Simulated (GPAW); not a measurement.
# O K ELNES/XANES of Na2MoO4 (Fd-3m) from DFT, part 2 of 3

Aim: the near-edge shape at the O K edge of Na2MoO4 (Fd-3m), and what the core hole does to it.

GPAW 26.7.0; X-ray absorption from dipole matrix elements to empty bands, plane-wave PAW LDA.

So far. Step 2 (Ground state of the crystal): The mesh shows a gap of 4.38 eV, so the hole is first treated in a charged cell, without the excited electron. Step 3 (Spectrum without a core hole, O atom 7): Main maxima below 24 eV (height): 0.3 eV (2.81), 1.7 eV (2.43), 4.6 eV (0.86), 7.8 eV (1.62) and 14.5 eV (0.98). A K edge sees empty p states; the first features are O p mixed into the empty d states of the Mo neighbours, and the broad ones above probably into the cations' higher empty bands.

## Step 5: Spectrum with FCH, O atom 7

The holes are 6.4 Å apart. In GPAW the data set carries the hole's charge, so charge=0 means a charged cell and charge=-1 a neutral one. The excited electron is left out and a uniform background balances the charge. After the field has converged, empty bands are computed with the density fixed and the dipole matrix elements are summed.

xas.py reads:

```python
import numpy as np
from ase import Atoms
from ase.parallel import parprint, paropen
from gpaw import GPAW, PW, FermiDirac, Mixer, MixerDif, setup_paths
from gpaw.test import gen
setup_paths.insert(0, '.')
gen('O', name='fch1s', xcname='LDA', corehole=(1, 0, 1), write_xml=True)
from gpaw.mpi import world
world.barrier()

atoms = Atoms('Mo2Na4O8',
    cell=[[0, 4.55443967, 4.55443967],
     [4.55443967, 0, 4.55443967],
     [4.55443967, 4.55443967, 0]],
    scaled_positions=[[0.75, 0.75, 0.75],
     [0.5, 0.5, 0.5],
     [0.125, 0.625, 0.125],
     [0.125, 0.125, 0.625],
     [0.625, 0.125, 0.125],
     [0.125, 0.125, 0.125],
     [0.86229, 0.86229, 0.41313],
     [0.38771, 0.83687, 0.38771],
     [0.86229, 0.86229, 0.86229],
     [0.83687, 0.38771, 0.38771],
     [0.86229, 0.41313, 0.86229],
     [0.38771, 0.38771, 0.83687],
     [0.41313, 0.86229, 0.86229],
     [0.38771, 0.38771, 0.38771]],
    pbc=True)
atoms.calc = calc = GPAW(legacy_gpaw=True, mode=PW(500), xc='LDA', setups={6: 'fch1s'},
    kpts={'size': (4, 4, 4), 'gamma': True}, occupations=FermiDirac(0.02),
    charge=0, mixer=Mixer(0.1, 5, 50), maxiter=150,
    convergence={'density': 0.0001}, txt='scf.txt')
energy = atoms.get_potential_energy() + calc.get_reference_energy()
ef = calc.get_fermi_level()
out = dict(energy=energy, fermi=ef, forces=atoms.get_forces().tolist())
parprint(f'all-electron energy {energy:.4f} eV, Fermi level {ef:.4f} eV')
ev = np.array([[calc.get_eigenvalues(k, s) for k in range(len(calc.get_ibz_k_points()))] for s in range(calc.get_number_of_spins())])
out['homo'], out['lumo'], out['counts'] = ev[ev < ef].max(), ev[ev > ef].min(), sorted(set((ev < ef).sum((0, 2)).tolist()))
out['filled'] = (ev[:, 0] < ef).sum(1).tolist()

from ase.units import Ha
from gpaw.xas import dipole_matrix_elements
nb = int(calc.get_number_of_electrons() / 2) + 125
top, nb = nb, nb + 8 + nb // 12
nscf = calc.fixed_density(kpts={'size': (4, 4, 4), 'gamma': True}, nbands=nb,
    convergence={'bands': top, 'eigenstates': 1e-5}, maxiter=60, txt='nscf.txt')
cell = atoms.cell.array
ops = [cell.T @ U.T @ np.linalg.inv(cell.T) for U in nscf.wfs.kd.symmetry.op_scc]
filled = [52]  # bands filled in the ground state, by spin
E = np.arange(-6, 34, 0.1)
fwhm = np.interp(E, [4, 25], [0.9, 3.5])
Y, X, zero, highest = 0, 0, 1e9, 1e9
for spin in range(nscf.get_number_of_spins()):
    wfs = nscf.wfs
    A = dipole_matrix_elements(wfs.setups[6])
    eps = np.zeros((wfs.kd.nibzkpts, nb))
    d = np.zeros((3, A.shape[1], wfs.kd.nibzkpts, nb), complex)
    for kpt in wfs.kpt_u:
        if kpt.s == spin and 6 in kpt.P_ani:
            eps[kpt.k] = kpt.eps_n * Ha
            d[:, :, kpt.k] = (kpt.weight * wfs.nspins / 2) ** 0.5 * np.inner(A, kpt.P_ani[6])
    world.sum(eps)
    world.sum(d)
    T = np.einsum('amkn,bmkn->abkn', d, d.conj()).real
    T = sum(np.einsum('ai,ijkn,bj->abkn', R, T, R) for R in ops) / len(ops)
    empty = np.ones_like(eps, bool) & (np.arange(nb) >= filled[spin])
    zero, highest = min(zero, eps[empty].min()), min(highest, eps[:, top - 1].min())
    lines = [(eps, T, empty)] if spin == 0 else lines + [(eps, T, empty)]
for eps, T, empty in lines:
    f = np.einsum('aakn->akn', T).reshape(3, -1)
    x = eps.ravel() - zero
    w = np.interp(x, E, fwhm) / 2.35482
    g = np.exp(-0.5 * ((E[:, None] - x) / w) ** 2) / (w * (2 * np.pi) ** 0.5)
    Y = Y + (f * empty.ravel()) @ g.T
    X = X + (f * ~empty.ravel()) @ g.T
out.update(E=E.round(2).tolist(), xas=Y.tolist(), xes=X.tolist(), zero=zero, valid=highest - zero, nk=len(eps), nb=nb)
for i in range(0, len(E), 10):
    parprint(f'{E[i]:7.2f}', *(f'{v:10.3e}' for v in Y[:, i]))
import json
with paropen('out.json', 'w') as f:
    json.dump(out, f)
```

Command:

```bash
$ OMP_NUM_THREADS=1 mpirun -n 4 gpaw python xas.py
```

Numbers of over 12 decimals in the logs are rounded to 6 here.

Output:

```text
Input parameters:
  convergence: {density: 0.0001}
  kpts: {gamma: True,
         size: (4, 4, 4)}
  maxiter: 150
  mixer: {backend: pulay,
          beta: 0.1,
          method: separate,
          nmaxold: 5,
          weight: 50}
  mode: {ecut: 500.0,
         name: pw}
  occupations: {fixmagmom: False,
                name: fermi-dirac,
                width: 0.02}
  setups: {6: fch1s}

Initialize ...

[... PAW data sets ...]

Reference energy: -253307.058074  # eV

Spin-paired calculation

[... convergence settings ...]
Symmetries present (total): 6
  [... symmetry matrices ...]

64 k-points: 4 x 4 x 4 Monkhorst-Pack grid + [1/8,1/8,1/8]
13 k-points in the irreducible part of the Brillouin zone
       k-points in crystal coordinates                weights
   0:     0.00000000    0.00000000    0.00000000          1/64
   1:     0.00000000    0.00000000    0.25000000          2/64
   2:     0.00000000    0.00000000    0.50000000          1/64
   3:     0.25000000    0.25000000   -0.25000000          6/64
   4:     0.25000000    0.25000000    0.00000000          6/64
   5:     0.25000000    0.25000000    0.25000000          6/64
   6:     0.25000000    0.25000000    0.50000000          6/64
   7:     0.50000000    0.25000000   -0.25000000          6/64
   8:     0.50000000    0.25000000    0.25000000          6/64
   9:     0.50000000    0.25000000    0.50000000         12/64
          ...
  12:     0.50000000    0.50000000    0.50000000          3/64

Wave functions: Plane wave expansion
  Cutoff energy: 500.000 eV
  Number of coefficients (min, max): 4788, 4813
  Pulay-stress correction: 0.000000 eV/Ang^3 (de/decut=0.000000)
  Using FFTW library
  Wavefunction extrapolation:
    Improved wavefunction reuse through dual PAW basis

Occupation numbers: Fermi-Dirac:
  width: 0.0200  # eV

Eigensolver
   Davidson(niter=2)

Densities:
  Coarse grid: 35*35*35 grid
  Fine grid: 70*70*70 grid
  Total Charge: 1.000000

Density mixing:
  Method: separate
  Backend: pulay
  Linear mixing parameter: 0.1
  old densities: 5
  Width of damping distribution: 1.1
  Damping of long wavelength oscillations: 50

[... Hamiltonian set-up ...]
Number of atoms: 14
Number of atomic orbitals: 86
Number of bands in calculation: 67
Number of valence electrons: 104
Bands to converge: occupied

... initialized

Initializing position-dependent things.

Density initialized from atomic densities
Creating initial wave functions:
  67 bands from LCAO basis set

                            O
                      O
                       O Mo

                O          O
                   O
                  Mo O

         Na    O

             Na
              Na
       Na

Atomic positions and initial magnetic moments

Positions:
   0 Mo     6.831660    6.831660    6.831660    ( 0.0000,  0.0000,  0.0000)
   1 Mo     4.554440    4.554440    4.554440    ( 0.0000,  0.0000,  0.0000)
   2 Na     3.415830    1.138610    3.415830    ( 0.0000,  0.0000,  0.0000)
   3 Na     3.415830    3.415830    1.138610    ( 0.0000,  0.0000,  0.0000)
   4 Na     1.138610    3.415830    3.415830    ( 0.0000,  0.0000,  0.0000)
   5 Na     1.138610    1.138610    1.138610    ( 0.0000,  0.0000,  0.0000)
   6 O      5.808823    5.808823    7.854496    ( 0.0000,  0.0000,  0.0000)
[...]
11 O      5.577276    5.577276    3.531604    ( 0.0000,  0.0000,  0.0000)
  12 O      7.854496    5.808823    5.808823    ( 0.0000,  0.0000,  0.0000)
  13 O      3.531604    3.531604    3.531604    ( 0.0000,  0.0000,  0.0000)

Unit cell:
           periodic     x           y           z      points  spacing
  1. axis:    yes    0.000000    4.554440    4.554440    35     0.1503
  2. axis:    yes    4.554440    0.000000    4.554440    35     0.1503
  3. axis:    yes    4.554440    4.554440    0.000000    35     0.1503

  Lengths:   6.440950   6.440950   6.440950
  Angles:   60.000000  60.000000  60.000000

Effective grid spacing dv^(1/3) = 0.1639

iter:   1  -151.305811
iter:   2  -136.775249   -0.57  -0.94
iter:   3  -126.823631   -0.26  -1.08
iter:   4  -126.988207   -1.64  -1.39
iter:   5  -125.479676   -1.51  -1.34
iter:   6  -125.067551   -1.75  -1.52
iter:   7  -124.974986   -2.32  -1.76
iter:   8  -124.952738   -2.85  -2.20
iter:   9  -124.947982c  -3.84  -2.51
iter:  10  -124.946431c  -4.65  -2.67
iter:  11  -124.944281c  -3.86  -2.76
iter:  12  -124.944213c  -5.20  -3.41
iter:  13  -124.944060c  -5.46  -3.51
iter:  14  -124.944055c  -5.96  -3.63
iter:  15  -124.944052c  -6.46  -3.81
iter:  16  -124.944050c  -6.75  -4.01c
iter:  17  -124.944051c  -7.75c -4.13c

Converged after 17 iterations.

Dipole moment: (-1.194912, -1.194912, -1.007369) |e|*Ang

Energy contributions relative to reference atoms: (reference = -253307.058074)

Kinetic:        +18.944998
Potential:      -59.375673
External:        +0.000000
XC:             -83.073107
Entropy (-ST):   +0.000000
Local:           -1.440268
SIC:             +0.000000
--------------------------
Free energy:   -124.944051
Extrapolated:  -124.944051

Showing only first 2 kpts
 Kpt  Band  Eigenvalues  Occupancy
  0    50      1.18697    2.00000
  0    51      1.18702    2.00000
  0    52      4.39745    0.00000
  0    53      4.39746    0.00000

  1    50      1.12640    2.00000
  1    51      1.12645    2.00000
  1    52      4.41312    0.00000
[...]
Fermi level: 2.39364

Gap: 3.151 eV
Transition (v -> c):
  (s=0, k=0, n=51, [0.00, 0.00, 0.00]) -> (s=0, k=10, n=52, [0.50, 0.50, 0.00])
Direct/indirect transitions are different
Direct gap: 3.210 eV
Transition at: (s=0, k=0, n=51, [0.00, 0.00, 0.00])

Forces in eV/Ang:
  0 Mo    3.29096    3.29096   -3.29096
  1 Mo    0.17869    0.17869   -0.17869
  2 Na   -0.45218    0.14018   -0.14018
  3 Na   -0.15471   -0.15471    0.15471
  4 Na    0.14018   -0.45218   -0.14018
  5 Na    0.14018    0.14018    0.45218
  6 O    -1.75864   -1.75864    1.75864
[...]
11 O    -0.47610   -0.47610    0.47610
 12 O    -1.34730    1.41629    1.34730
 13 O     0.32730    0.32730    0.28001
Scalar-relativistic atomic LDA calculation for O (Oxygen, Z=8)
Core hole in 1s state (1s occupation: 1.0)
300 radial gridpoints.
|------------------------------------------------|
|------------------------------------------------|
[... the atom generator's iteration count ...]

Energy contributions:
-------------------------
Kinetic:      +54.046737
XC:            -5.876031
Potential:   -102.458324
-------------------------
Total:        -54.287618

state      eigenvalue         ekin         rmax
-----------------------------------------------
1s^1.0 :   -21.731873    30.611423        0.127
2s^2.0 :    -1.594915     4.066245        0.801
2p^4.0 :    -1.067100     3.825706        0.682
-----------------------------------------------
(units: Bohr and Hartree)

Generating PAW setup
Kinetic energy of the core from tauc = 30.636371
Cutoffs:
rc(s)=1.300
rc(p)=1.130
rc(d)=1.170
rc(vbar)=1.300
rc(comp)=1.260
rc(nct)=1.300

Kinetic energy of the core states: 30.611423
Charge: 1.0
Core electrons: 1.0
Valence electrons: 6.0
Pseudo-core charge: 0.000198
Shape function alpha=6.299
Pseudo-electron charge 5.280306
state    eigenvalue         norm
--------------------------------
2s(2) :    -1.594915     1.065643
*s    :    -0.594915
2p(4) :    -1.067100     0.787205
*p    :    -0.067100
*d    :     0.000000
--------------------------------

Diagonalizing with gridspacing h=0.050

state   all-electron     PAW
-------------------------------
2s:      -1.594915    -1.596334
2p:      -1.067100    -1.073375
*d:                   -0.060686
*f:                   -0.013559
-------------------------------
all-electron energy -253432.0021 eV, Fermi level 2.3936 eV
[...]
31.00  4.186e-05  4.186e-05  4.186e-05
  32.00  4.076e-05  4.076e-05  4.076e-05
  33.00  4.034e-05  4.034e-05  4.034e-05
```

It took 2.3 min on 4 MPI ranks of Arm Neoverse V2, shared host; peak memory 0.45 GiB.

The O K spectrum, O atom 7, full core hole (charged cell) (energy from the lowest empty level; intensity scaled to a mean of 1 over the first 20 eV):

| E (eV) | intensity |
| --- | --- |
| -2.0 | 0.00 |
| -1.4 | 0.00 |
| -0.8 | 0.19 |
| -0.2 | 2.10 |
| 0.4 | 2.07 |
| 1.0 | 1.21 |
| 1.6 | 2.93 |
| 2.2 | 1.58 |
| 2.8 | 0.34 |
| 3.4 | 0.38 |
| 4.0 | 0.35 |
| 4.6 | 0.61 |
| 5.2 | 0.91 |
| 5.8 | 0.86 |
| 6.4 | 0.90 |
| 7.0 | 1.07 |
| 7.6 | 1.47 |
| 8.2 | 1.74 |
| 8.8 | 1.63 |
| 9.4 | 1.31 |
| 10.0 | 1.01 |
| 10.6 | 0.76 |
| 11.2 | 0.53 |
| 11.8 | 0.42 |
| 12.4 | 0.43 |
| 13.0 | 0.56 |
| 13.6 | 0.76 |
| 14.2 | 0.99 |
| 14.8 | 1.14 |
| 15.4 | 1.18 |
| 16.0 | 1.09 |
| 16.6 | 0.95 |
| 17.2 | 0.84 |
| 17.8 | 0.77 |
| 18.4 | 0.72 |
| 19.0 | 0.69 |
| 19.6 | 0.66 |
| 20.2 | 0.65 |
| 20.8 | 0.66 |
| 21.4 | 0.70 |
| 22.0 | 0.77 |
| 22.6 | 0.86 |
| 23.2 | 0.94 |
| 23.8 | 1.03 |
| 24.4 | 1.10 |
| 25.0 | 1.13 |
| 25.6 | 1.11 |
| 26.2 | 1.05 |
| 26.8 | 0.96 |
| 27.4 | 0.87 |
| 28.0 | 0.80 |
| 28.6 | 0.75 |
| 29.2 | 0.73 |
| 29.8 | 0.72 |
| 30.4 | 0.71 |
| 31.0 | 0.70 |
| 31.6 | 0.69 |

Main maxima below 24 eV (height): 0.1 eV (2.79), 1.7 eV (2.94), 8.3 eV (1.75) and 15.2 eV (1.18). 

The hole costs E(hole) − E(ground) = 530.32 eV, and the lowest empty level of the hole cell on the spectrum's mesh lies at 4.34 eV, which puts the zero at 534.66 eV. One term is added: -8.83 eV, since the hole is spin-paired here and a spin-polarised one costs that much less in the free atom (computed apart). The photon energy is then 525.83 eV. The functional and the charged cell's background leave an error in such absolute values: in the free atom LDA prices this hole 4.1 eV below PBE (computed apart), and PBE is itself good to a few eV.

## Step 6: Excitation energy, O atom 7

With the excited electron kept in the cell the system stays neutral, and the energy difference is an excitation energy by itself. In a small cell that electron takes up a good share of the lowest empty band, or all of one, which shifts the value from the true onset.

Changed against the first core-hole run: core hole to XCH, with the smearing that suits a partly filled band.

scf.py reads:

```python
import numpy as np
from ase import Atoms
from ase.parallel import parprint, paropen
from gpaw import GPAW, PW, FermiDirac, Mixer, MixerDif, setup_paths
from gpaw.test import gen
setup_paths.insert(0, '.')
gen('O', name='fch1s', xcname='LDA', corehole=(1, 0, 1), write_xml=True)
from gpaw.mpi import world
world.barrier()

atoms = Atoms('Mo2Na4O8',
    cell=[[0, 4.55443967, 4.55443967],
     [4.55443967, 0, 4.55443967],
     [4.55443967, 4.55443967, 0]],
    scaled_positions=[[0.75, 0.75, 0.75],
     [0.5, 0.5, 0.5],
     [0.125, 0.625, 0.125],
     [0.125, 0.125, 0.625],
     [0.625, 0.125, 0.125],
     [0.125, 0.125, 0.125],
     [0.86229, 0.86229, 0.41313],
     [0.38771, 0.83687, 0.38771],
     [0.86229, 0.86229, 0.86229],
     [0.83687, 0.38771, 0.38771],
     [0.86229, 0.41313, 0.86229],
     [0.38771, 0.38771, 0.83687],
     [0.41313, 0.86229, 0.86229],
     [0.38771, 0.38771, 0.38771]],
    pbc=True)
atoms.calc = calc = GPAW(legacy_gpaw=True, mode=PW(500), xc='LDA', setups={6: 'fch1s'},
    kpts={'size': (4, 4, 4), 'gamma': True}, occupations=FermiDirac(0.04),
    charge=-1, mixer=Mixer(0.1, 5, 50), maxiter=150,
    convergence={'density': 0.0001}, txt='scf.txt')
energy = atoms.get_potential_energy() + calc.get_reference_energy()
ef = calc.get_fermi_level()
out = dict(energy=energy, fermi=ef, forces=atoms.get_forces().tolist())
parprint(f'all-electron energy {energy:.4f} eV, Fermi level {ef:.4f} eV')
ev = np.array([[calc.get_eigenvalues(k, s) for k in range(len(calc.get_ibz_k_points()))] for s in range(calc.get_number_of_spins())])
out['homo'], out['lumo'], out['counts'] = ev[ev < ef].max(), ev[ev > ef].min(), sorted(set((ev < ef).sum((0, 2)).tolist()))
out['filled'] = (ev[:, 0] < ef).sum(1).tolist()
import json
with paropen('out.json', 'w') as f:
    json.dump(out, f)
```

Command:

```bash
$ OMP_NUM_THREADS=1 mpirun -n 4 gpaw python scf.py
```

Output:

```text
Input parameters:
  charge: -1
  convergence: {density: 0.0001}
  kpts: {gamma: True,
         size: (4, 4, 4)}
  maxiter: 150
  mixer: {backend: pulay,
          beta: 0.1,
          method: separate,
          nmaxold: 5,
          weight: 50}
  mode: {ecut: 500.0,
         name: pw}
  occupations: {fixmagmom: False,
                name: fermi-dirac,
                width: 0.04}
  setups: {6: fch1s}

Initialize ...

[...]
2s(2) :    -1.594915     1.065643
*s    :    -0.594915
2p(4) :    -1.067100     0.787205
*p    :    -0.067100
*d    :     0.000000
--------------------------------

Diagonalizing with gridspacing h=0.050

state   all-electron     PAW
-------------------------------
2s:      -1.594915    -1.596334
2p:      -1.067100    -1.073375
*d:                   -0.060686
*f:                   -0.013559
-------------------------------
all-electron energy -253426.9990 eV, Fermi level 5.4806 eV
[key lines of the parts left out:]
Converged after 22 iterations.
Dipole moment: (-2.057355, -2.057355, -1.804051) |e|*Ang
Free energy:   -119.977480
Fermi level: 5.48065
```

The job ended after 54 s (4 MPI ranks; peak memory 0.31 GiB; 3.6 min of CPU time).

The total-energy difference is 535.33 eV. With the free-atom term of -8.83 eV for this edge, the photon energy is 526.50 eV.

## Step 7: Reference energy of the cell

The cutoff changes for the next run, so it gets a reference energy of its own.

scf.py, as its differences from that of step 6:

```diff
@@ -6,3 +6,3 @@
 setup_paths.insert(0, '.')
-gen('O', name='fch1s', xcname='LDA', corehole=(1, 0, 1), write_xml=True)
+gen('O', name='nch1s', xcname='LDA', corehole=(1, 0, 0), write_xml=True)
 from gpaw.mpi import world
@@ -29,5 +29,5 @@
     pbc=True)
-atoms.calc = calc = GPAW(legacy_gpaw=True, mode=PW(500), xc='LDA', setups={6: 'fch1s'},
-    kpts={'size': (4, 4, 4), 'gamma': True}, occupations=FermiDirac(0.04),
-    charge=-1, mixer=Mixer(0.1, 5, 50), maxiter=150,
+atoms.calc = calc = GPAW(legacy_gpaw=True, mode=PW(120), xc='LDA', setups={6: 'nch1s'},
+    kpts={'size': (4, 4, 4), 'gamma': True}, occupations=FermiDirac(0.02),
+    charge=0, mixer=Mixer(0.1, 5, 50), maxiter=150,
     convergence={'density': 0.0001}, txt='scf.txt')
```

Output:

```text
Input parameters:
  convergence: {density: 0.0001}
  kpts: {gamma: True,
         size: (4, 4, 4)}
  maxiter: 150
  mixer: {backend: pulay,
          beta: 0.1,
          method: separate,
          nmaxold: 5,
          weight: 50}
  mode: {ecut: 120.0,
         name: pw}
  occupations: {fixmagmom: False,
                name: fermi-dirac,
                width: 0.02}
  setups: {6: nch1s}

Initialize ...

[...]
2s(2) :    -0.872866     1.079797
*s    :     0.127134
2p(4) :    -0.337925     0.876472
*p    :     0.662075
*d    :     0.000000
--------------------------------

Diagonalizing with gridspacing h=0.050

state   all-electron     PAW
-------------------------------
2s:      -0.872866    -0.873954
2p:      -0.337925    -0.341740
*d:                    0.050276
*f:                    0.077289
-------------------------------
all-electron energy -253541.2542 eV, Fermi level 4.7287 eV
[key lines of the parts left out:]
Converged after 16 iterations.
Dipole moment: (2.610527, 2.610527, 2.610577) |e|*Ang
Free energy:   +316.470590
Fermi level: 4.72866
```

Elapsed: 9 s, on 4 MPI ranks; peak memory 0.19 GiB; 36 s of CPU time.

The run finished; it serves as a test, and its numbers are not taken as the result.

(Part 2 of 3 ends here.)

[Banner, clock and machine lines of the logs are left out without a mark of their own.]

[Logs are printed without paths, hosts, clocks, repeated set-up lines and the standing remarks that a program may print on its own settings, such as how far it seeks lower states.]

[Hosts, paths, dates, database ids (printed as entryN), source tags and the programs' standing remarks are cut or masked in the printed files.]

[Lists of maxima count a maximum above −3 eV only where it reaches 4 % of the highest in the window and stands out from its surroundings by 2 % of it (1.5 % where it reaches 55 %); shoulders and weaker maxima are passed over, and of the rest the first, up to two pre-edge ones and the few strongest are named.]
